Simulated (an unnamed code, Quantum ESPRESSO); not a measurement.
# Ti2CS2 MXene, 1 layer: response to a perpendicular field, part 3 of 6

How does Ti2CS2 MXene, 1 layer respond to a gate-like field without added charge?

Quantum ESPRESSO 7.5; plane-wave DFT, RPBE, GBRV ultrasoft pseudopotentials made under PBE; geometry and cross-check by the unnamed code with PAW datasets.

So far. Step 3 (Ground state: no field): The run needed 23 iterations to bring the estimated error under 1e-09 Ry; the largest force on any atom, held or free, is 0.16 eV/Å. Step 4 (Potential by pp.x): The vacuum is flat to 0.1 meV/Å, so its level is well defined. Inside the slab the curve depends on the local part of the pseudopotentials; only the vacuum level has a meaning of its own.

## Step 5: Bands along a path: no field

A bands run reads the converged density and follows the path given under K_POINTS.

f0.bands.in

```
&control
  prefix = 'f0.bands'
  outdir = './out'
  pseudo_dir = './pseudo'
  calculation = 'bands'
  tefield = .true.
  dipfield = .true.
/
&system
  ibrav = 0
  nat = 5
  ntyp = 3
  ecutwfc = 40
  ecutrho = 200
  input_dft = 'rpbe'
  occupations = 'smearing'
  smearing = 'fd'
  degauss = 0.004
  edir = 3
  emaxpos = 0.97
  eopreg = 0.04
  eamp = 0.0
  nbnd = 26
/
&electrons
  conv_thr = 1e-07
  mixing_beta = 0.4
  electron_maxstep = 120
  mixing_mode = 'local-TF'
/
ATOMIC_SPECIES
  S   32.0600  s_pbe_v1.4.uspp.F.UPF
  Ti  47.8670  ti_pbe_v1.4.uspp.F.UPF
  C   12.0110  c_pbe_v1.2.uspp.F.UPF
CELL_PARAMETERS angstrom
  3.19744416260169 0.00000000000000 -0.00000000000000
  -1.59872208130084 2.76906787199532 -0.00000000000000
  -0.00000000000000 -0.00000000000000 22.90849201660000
ATOMIC_POSITIONS crystal
  S   0.333333333333 0.666666666667 0.379582539892
  Ti  0.666666666667 0.333333333333 0.446924503533
  C   -0.000000000000 -0.000000000000 0.500000010661
  Ti  0.333333333333 0.666666666667 0.553075504251
  S   0.666666666667 0.333333333333 0.620417441663
K_POINTS crystal_b
4
  0.0000000000 0.0000000000 0.0000000000 14
  0.5000000000 0.0000000000 0.0000000000 14
  0.3333333333 0.3333333333 0.0000000000 14
  0.0000000000 0.0000000000 0.0000000000 1
```

Launch:

```bash
$ cp -r out/f0.save out/f0.bands.save
$ cp out/f0.xml out/f0.bands.xml
$ OMP_NUM_THREADS=1 mpirun -n 4 pw.x -nk 4 -in f0.bands.in > f0.bands.out
```

What it wrote:

```text
[banner, memory and clock lines left out]
Program PWSCF v.7.5 starts

          URL

     Presently no symmetry can be used with electric field

     IMPORTANT: XC functional enforced from input :
     Exchange-correlation= RPBE
                           (   1   4  44   4   0   0   0)
     Any further DFT definition will be discarded
     Please, verify this is what you really want

     Atomic positions and unit cell read from directory:
     ./out/f0.bands.save/

     G-vector sticks info

     bravais-lattice index     =            0
     lattice parameter (alat)  =       6.0423  a.u.
     unit-cell volume          =    1368.7675 (a.u.)^3
     number of atoms/cell      =            5
     number of atomic types    =            3
     number of electrons       =        40.00
     number of Kohn-Sham states=           26
     kinetic-energy cutoff     =      40.0000  Ry
     charge density cutoff     =     200.0000  Ry
     Exchange-correlation= RPBE
                           (   1   4  44   4   0   0   0)

     celldm(1)=   6.042294  celldm(2)=   0.000000  celldm(3)=   0.000000
     celldm(4)=   0.000000  celldm(5)=   0.000000  celldm(6)=   0.000000

     crystal axes: (cart. coord. in units of alat)
               a(1) = (   1.000000   0.000000  -0.000000 )
               a(2) = (  -0.500000   0.866025  -0.000000 )
               a(3) = (  -0.000000  -0.000000   7.164626 )

     reciprocal axes: (cart. coord. in units 2 pi/alat)
               b(1) = (  1.000000  0.577350  0.000000 )
               b(2) = (  0.000000  1.154701  0.000000 )
               b(3) = (  0.000000  0.000000  0.139575 )

     PseudoPot. # 1 for S  read from file:
     ./pseudo/s_pbe_v1.4.uspp.F.UPF
     Pseudo is Ultrasoft + core correction, Zval =  6.0
     Generated by new atomic code, or converted to UPF format
     Using radial grid of  907 points,  6 beta functions with:
                l(1) =   0
                l(2) =   0
                l(3) =   1
                l(4) =   1
                l(5) =   2
                l(6) =   2
     Q(r) pseudized with  8 coefficients,  rinner =    1.300   1.300   1.300
                                                       1.300   1.300

     PseudoPot. # 2 for Ti read from file:
     ./pseudo/ti_pbe_v1.4.uspp.F.UPF
     Pseudo is Ultrasoft + core correction, Zval = 12.0
     Generated by new atomic code, or converted to UPF format
     Using radial grid of  851 points,  6 beta functions with:
                l(1) =   0
                l(2) =   0
                l(3) =   1
                l(4) =   1
                l(5) =   2
                l(6) =   2
     Q(r) pseudized with  6 coefficients,  rinner =    1.000   1.000   1.000
                                                       1.000   1.000

     PseudoPot. # 3 for C  read from file:
     ./pseudo/c_pbe_v1.2.uspp.F.UPF
     Pseudo is Ultrasoft + core correction, Zval =  4.0
     Generated by new atomic code, or converted to UPF format
     Using radial grid of  721 points,  4 beta functions with:
                l(1) =   0
                l(2) =   0
                l(3) =   1
                l(4) =   1
     Q(r) pseudized with  8 coefficients,  rinner =    1.100   1.100   1.100

     atomic species   valence    mass     pseudopotential
     S                 6.00    32.06000     S ( 1.00)
     Ti               12.00    47.86700     Ti( 1.00)
     C                 4.00    12.01100     C ( 1.00)

     No symmetry found

   Cartesian axes

     site n.     atom                  positions (alat units)
         1        S      tau(   1) = (  -0.0000000   0.5773503   2.7195670  )
         2        Ti     tau(   2) = (   0.5000000   0.2886751   3.2020470  )
         3        C      tau(   3) = (   0.0000000  -0.0000000   3.5823131  )
         4        Ti     tau(   4) = (  -0.0000000   0.5773503   3.9625792  )
         5        S      tau(   5) = (   0.5000000   0.2886751   4.4450590  )

     number of k points=    43  Fermi-Dirac smearing, width (Ry)=  0.0040
                       cart. coord. in units 2pi/alat
        k(    1) = (   0.0000000   0.0000000   0.0000000), wk =   0.0465116
        k(    2) = (   0.0357143   0.0206197   0.0000000), wk =   0.0465116
        k(    3) = (   0.0714286   0.0412393   0.0000000), wk =   0.0465116
        k(    4) = (   0.1071429   0.0618590   0.0000000), wk =   0.0465116
        k(    5) = (   0.1428571   0.0824786   0.0000000), wk =   0.0465116
        k(    6) = (   0.1785714   0.1030983   0.0000000), wk =   0.0465116
        k(    7) = (   0.2142857   0.1237179   0.0000000), wk =   0.0465116
        k(    8) = (   0.2500000   0.1443376   0.0000000), wk =   0.0465116
        k(    9) = (   0.2857143   0.1649572   0.0000000), wk =   0.0465116
        k(   10) = (   0.3214286   0.1855769   0.0000000), wk =   0.0465116
        k(   11) = (   0.3571429   0.2061965   0.0000000), wk =   0.0465116
        k(   12) = (   0.3928571   0.2268162   0.0000000), wk =   0.0465116
        k(   13) = (   0.4285714   0.2474358   0.0000000), wk =   0.0465116
        k(   14) = (   0.4642857   0.2680555   0.0000000), wk =   0.0465116
        k(   15) = (   0.5000000   0.2886751   0.0000000), wk =   0.0465116
        k(   16) = (   0.4880952   0.3092948   0.0000000), wk =   0.0465116
        k(   17) = (   0.4761905   0.3299144   0.0000000), wk =   0.0465116
        k(   18) = (   0.4642857   0.3505341   0.0000000), wk =   0.0465116
        k(   19) = (   0.4523810   0.3711537   0.0000000), wk =   0.0465116
        k(   20) = (   0.4404762   0.3917734   0.0000000), wk =   0.0465116
        k(   21) = (   0.4285714   0.4123930   0.0000000), wk =   0.0465116
        k(   22) = (   0.4166667   0.4330127   0.0000000), wk =   0.0465116
        k(   23) = (   0.4047619   0.4536324   0.0000000), wk =   0.0465116
        k(   24) = (   0.3928571   0.4742520   0.0000000), wk =   0.0465116
        k(   25) = (   0.3809524   0.4948717   0.0000000), wk =   0.0465116
        k(   26) = (   0.3690476   0.5154913   0.0000000), wk =   0.0465116
        k(   27) = (   0.3571429   0.5361110   0.0000000), wk =   0.0465116
        k(   28) = (   0.3452381   0.5567306   0.0000000), wk =   0.0465116
        k(   29) = (   0.3333333   0.5773503   0.0000000), wk =   0.0465116
        k(   30) = (   0.3095238   0.5361110   0.0000000), wk =   0.0465116
        k(   31) = (   0.2857143   0.4948717   0.0000000), wk =   0.0465116
        k(   32) = (   0.2619048   0.4536324   0.0000000), wk =   0.0465116
        k(   33) = (   0.2380952   0.4123930   0.0000000), wk =   0.0465116
        k(   34) = (   0.2142857   0.3711537   0.0000000), wk =   0.0465116
[...]
-56.9872 -56.9764 -33.4160 -33.3747 -33.2420 -33.2189 -33.1718 -33.1524
   -11.6701 -11.6537  -9.6507  -5.3485  -4.6011  -3.8103  -2.7523  -2.7091
    -2.6777  -1.8297  -1.5264  -1.4620   0.1852   2.0768   2.3219   2.6441
     2.9327   3.0626

          k = 0.4405 0.3918 0.0000 (  5864 PWs)   bands (ev):

   -56.9866 -56.9764 -33.4119 -33.3715 -33.2502 -33.2193 -33.1763 -33.1523
   -11.6495 -11.6354  -9.6412  -5.2793  -4.5703  -3.8025  -2.7410  -2.7404
    -2.6876  -1.9556  -1.6940  -1.5840   0.3591   2.1424   2.2985   2.6414
     2.9080   3.0740

          k = 0.4286 0.4124 0.0000 (  5862 PWs)   bands (ev):

   -56.9859 -56.9764 -33.4069 -33.3676 -33.2595 -33.2207 -33.1805 -33.1526
   -11.6261 -11.6144  -9.6301  -5.1957  -4.5332  -3.7966  -2.7875  -2.7340
    -2.7027  -2.0801  -1.9115  -1.6536   0.5315   2.2002   2.2717   2.6250
     2.8796   3.0781

          k = 0.4167 0.4330 0.0000 (  5872 PWs)   bands (ev):

   -56.9852 -56.9764 -33.4012 -33.3633 -33.2697 -33.2238 -33.1834 -33.1532
   -11.6007 -11.5914  -9.6177  -5.0984  -4.4900  -3.7952  -2.8631  -2.7379
    -2.7240  -2.1899  -2.0961  -1.7318   0.7035   2.2413   2.2458   2.5967
     2.8493   3.0654

          k = 0.4048 0.4536 0.0000 (  5874 PWs)   bands (ev):

   -56.9843 -56.9765 -33.3947 -33.3587 -33.2806 -33.2289 -33.1846 -33.1542
   -11.5745 -11.5676  -9.6043  -4.9883  -4.4413  -3.8017  -2.9832  -2.7602
    -2.7502  -2.2704  -2.2281  -1.8153   0.8758   2.2063   2.2741   2.5651
     2.8190   3.0414

          k = 0.3929 0.4743 0.0000 (  5892 PWs)   bands (ev):

   -56.9834 -56.9767 -33.3876 -33.3539 -33.2917 -33.2355 -33.1842 -33.1556
   -11.5486 -11.5438  -9.5904  -4.8663  -4.3876  -3.8202  -3.1495  -2.8022
    -2.7792  -2.3140  -2.3027  -1.9008   1.0484   2.1651   2.2765   2.5442
     2.7905   3.0147

          k = 0.3810 0.4949 0.0000 (  5882 PWs)   bands (ev):

   -56.9825 -56.9769 -33.3799 -33.3492 -33.3030 -33.2428 -33.1824 -33.1576
   -11.5244 -11.5213  -9.5768  -4.7332  -4.3295  -3.8543  -3.3446  -2.8522
    -2.8091  -2.3338  -2.3267  -1.9852   1.2208   2.1168   2.2461   2.5457
     2.7649   2.9902

          k = 0.3690 0.5155 0.0000 (  5904 PWs)   bands (ev):

   -56.9815 -56.9772 -33.3717 -33.3449 -33.3141 -33.2499 -33.1798 -33.1599
   -11.5032 -11.5015  -9.5643  -4.5903  -4.2681  -3.9054  -3.5485  -2.8947
    -2.8391  -2.3369  -2.3215  -2.0654   1.3915   2.0613   2.1891   2.5669
     2.7419   2.9702

          k = 0.3571 0.5361 0.0000 (  5900 PWs)   bands (ev):

   -56.9806 -56.9777 -33.3632 -33.3416 -33.3246 -33.2559 -33.1767 -33.1627
   -11.4864 -11.4857  -9.5538  -4.4388  -4.2048  -3.9716  -3.7472  -2.9199
    -2.8681  -2.3215  -2.3095  -2.1386   1.5573   2.0014   2.1174   2.5984
     2.7195   2.9555

          k = 0.3452 0.5567 0.0000 (  5914 PWs)   bands (ev):

   -56.9798 -56.9782 -33.3548 -33.3397 -33.3341 -33.2598 -33.1732 -33.1659
   -11.4755 -11.4752  -9.5465  -4.2803  -4.1417  -4.0468  -3.9307  -2.9261
    -2.8943  -2.2983  -2.2926  -2.2021   1.7077   1.9472   2.0390   2.6329
     2.6950   2.9465

          k = 0.3333 0.5774 0.0000 (  5904 PWs)   bands (ev):

   -56.9790 -56.9789 -33.3493 -33.3395 -33.3394 -33.2612 -33.1695 -33.1695
   -11.4715 -11.4715  -9.5438  -4.1325  -4.1079  -4.1078  -4.0654  -2.9156
    -2.9156  -2.2935  -2.2533  -2.2533   1.7827   1.9583   1.9583   2.6662
     2.6662   2.9436

          k = 0.3095 0.5361 0.0000 (  5914 PWs)   bands (ev):

   -56.9808 -56.9776 -33.3603 -33.3435 -33.3245 -33.2562 -33.1776 -33.1619
   -11.4892 -11.4889  -9.5571  -4.3407  -4.2589  -3.9684  -3.7788  -2.9299
    -2.8584  -2.3312  -2.2953  -2.1504   1.6765   1.7984   2.2013   2.5940
     2.7199   2.9539

          k = 0.2857 0.4949 0.0000 (  5906 PWs)   bands (ev):

   -56.9833 -56.9767 -33.3694 -33.3489 -33.3061 -33.2441 -33.1865 -33.1546
   -11.5466 -11.5453  -9.6017  -4.4534  -4.3334  -3.9011  -3.4507  -2.8834
    -2.7705  -2.4192  -2.2682  -2.0257   1.5416   1.6409   2.3909   2.5348
     2.7631   2.9716

          k = 0.2619 0.4536 0.0000 (  5890 PWs)   bands (ev):

   -56.9865 -56.9764 -33.3723 -33.3512 -33.2888 -33.2287 -33.1950 -33.1479
   -11.6478 -11.6430  -9.6781  -4.4268  -4.3290  -3.8786  -3.1651  -2.7632
    -2.6930  -2.5204  -2.1589  -1.8915   1.4189   1.4786   2.3817   2.5958
     2.8206   2.9714

          k = 0.2381 0.4124 0.0000 (  5886 PWs)   bands (ev):

   -56.9904 -56.9766 -33.3689 -33.3481 -33.2744 -33.2123 -33.2015 -33.1421
   -11.7922 -11.7790  -9.7788  -4.2769  -4.2415  -3.8710  -2.9870  -2.8055
    -2.5844  -2.3945  -1.9742  -1.7598   1.3092   1.3121   2.3295   2.6306
     2.9048   2.9381

          k = 0.2143 0.3712 0.0000 (  5862 PWs)   bands (ev):

   -56.9948 -56.9775 -33.3604 -33.3386 -33.2647 -33.2030 -33.1960 -33.1376
   -11.9743 -11.9451  -9.8919  -4.0889  -4.0787  -3.7818  -3.1605  -2.7171
    -2.3761  -2.1766  -1.7288  -1.6391   1.1586   1.2068   2.3009   2.5992
     2.8698   3.0026

          k = 0.1905 0.3299 0.0000 (  5852 PWs)   bands (ev):

   -56.9997 -56.9789 -33.3498 -33.3229 -33.2586 -33.1984 -33.1806 -33.1342
   -12.1838 -12.1304 -10.0071  -4.0098  -3.8670  -3.4639  -3.4345  -2.5665
    -2.1722  -1.9486  -1.5271  -1.4451   1.0432   1.1060   2.2665   2.5656
     2.7797   3.0791

          k = 0.1667 0.2887 0.0000 (  5838 PWs)   bands (ev):

   -57.0047 -56.9808 -33.3419 -33.3021 -33.2505 -33.1897 -33.1666 -33.1320
   -12.4073 -12.3231 -10.1175  -3.9621  -3.8473  -3.4779  -3.0049  -2.4427
    -2.0162  -1.7058  -1.4034  -1.1500   0.9853   1.0050   2.1677   2.6124
     2.6814   2.9926

          k = 0.1429 0.2474 0.0000 (  5840 PWs)   bands (ev):

   -57.0098 -56.9829 -33.3407 -33.2776 -33.2350 -33.1796 -33.1543 -33.1310
   -12.6307 -12.5120 -10.2198  -4.1182  -3.8896  -3.1859  -2.4806  -2.3683
    -1.9438  -1.4273  -1.2456  -0.8679   0.9094   0.9917   2.0298   2.5870
     2.6322   2.8270

          k = 0.1190 0.2062 0.0000 (  5816 PWs)   bands (ev):

   -57.0147 -56.9852 -33.3451 -33.2512 -33.2133 -33.1697 -33.1440 -33.1309
   -12.8409 -12.6875 -10.3118  -4.3939  -3.7814  -2.8572  -2.3287  -2.0299
    -1.8542  -1.1126  -1.0634  -0.6210   0.8330   1.0567   1.8917   2.4137
     2.4953   2.9480

          k = 0.0952 0.1650 0.0000 (  5804 PWs)   bands (ev):

   -57.0191 -56.9873 -33.3520 -33.2247 -33.1902 -33.1602 -33.1360 -33.1316
   -13.0271 -12.8414 -10.3915  -4.6386  -3.6373  -2.6145  -2.2162  -2.0703
    -1.3723  -0.8551  -0.8002  -0.4114   0.7924   1.1599   1.7621   2.1927
     2.3814   2.9621

          k = 0.0714 0.1237 0.0000 (  5812 PWs)   bands (ev):

   -57.0228 -56.9892 -33.3591 -33.2002 -33.1711 -33.1499 -33.1334 -33.1301
   -13.1806 -12.9675 -10.4567  -4.8397  -3.4629  -2.5698  -2.1953  -1.9115
    -1.0592  -0.5977  -0.4970  -0.1678   0.7936   1.2544   1.6237   2.0249
     2.2163   2.9711

          k = 0.0476 0.0825 0.0000 (  5804 PWs)   bands (ev):

   -57.0256 -56.9907 -33.3650 -33.1791 -33.1601 -33.1377 -33.1362 -33.1265
   -13.2948 -13.0609 -10.5053  -4.9888  -3.2687  -2.5936  -2.3542  -1.5439
    -0.9615  -0.5740  -0.0073   0.1557   0.8219   1.2651   1.4461   1.9326
     2.0369   2.9934

          k = 0.0238 0.0412 0.0000 (  5773 PWs)   bands (ev):

   -57.0273 -56.9917 -33.3688 -33.1626 -33.1552 -33.1407 -33.1279 -33.1248
   -13.3651 -13.1183 -10.5354  -5.0805  -3.0757  -2.6188  -2.5250  -1.1932
    -0.9359  -0.6802   0.4501   0.4889   0.8562   1.1338   1.2159   1.9004
     1.9254   2.8964

          k = 0.0000 0.0000 0.0000 (  5751 PWs)   bands (ev):

   -57.0279 -56.9920 -33.3701 -33.1538 -33.1538 -33.1454 -33.1243 -33.1243
   -13.3888 -13.1376 -10.5455  -5.1114  -2.9645  -2.6286  -2.6286  -0.9315
    -0.9315  -0.8570   0.7088   0.7088   0.9381   0.9717   0.9717   1.8947
     1.8947   2.8492

     XML data file, pseudopotentials, collected wavefunctions

Note: The following floating-point exceptions are signalling: IEEE_UNDERFLOW_FLAG
Note: The following floating-point exceptions are signalling: IEEE_UNDERFLOW_FLAG
Note: The following floating-point exceptions are signalling: IEEE_UNDERFLOW_FLAG
Note: The following floating-point exceptions are signalling: IEEE_UNDERFLOW_FLAG
[key lines of the parts left out:]
Dipole field         -0.0000 Ry au,
```

Numbers from this step:

* valence top, on the run's zero: 0.7088 eV
* conduction bottom, on the run's zero: -0.5458 eV

Band numbers count within the set of bands kept for display. Electronic bands along the path, in eV, zero at the Fermi level; # counts the bands kept:

```tsv
point	#6	#7	#8	#9	#10	#11	#12	#13
Γ	-0.76	-0.69	0.88	0.88	1.11	1.14	1.14	2.06
halfway	-1.82	-1.05	-0.80	-0.36	0.22	1.82	1.99	2.49
M	-2.48	-1.33	-1.30	-0.42	-0.38	2.07	2.54	2.79
halfway	-2.55	-2.02	-1.93	-1.56	0.87	2.41	2.42	2.77
K	-2.75	-2.12	-2.08	-2.08	1.95	2.13	2.13	2.84
halfway	-1.85	-1.54	-1.23	-0.98	1.16	1.18	2.34	2.78
Γ	-0.76	-0.69	0.88	0.88	1.11	1.14	1.14	2.06
```

By band count these two levels touch or overlap: there is no gap, and they are no band edges.

(Continued in part 4 of 6.)

[Logs are printed without paths, hosts, clocks, repeated set-up lines and the standing remarks that a program may print on its own settings, such as how far it seeks lower states.]

[Hosts, paths, dates, database ids (printed as entryN), source tags and the programs' standing remarks are cut or masked in the printed files.]

[Maps of the electrostatic potential energy from the unnamed code leave out the sawtooth potential of an applied field or a dipole correction, so their vacuum need not be flat; planar profiles and work functions include it.]
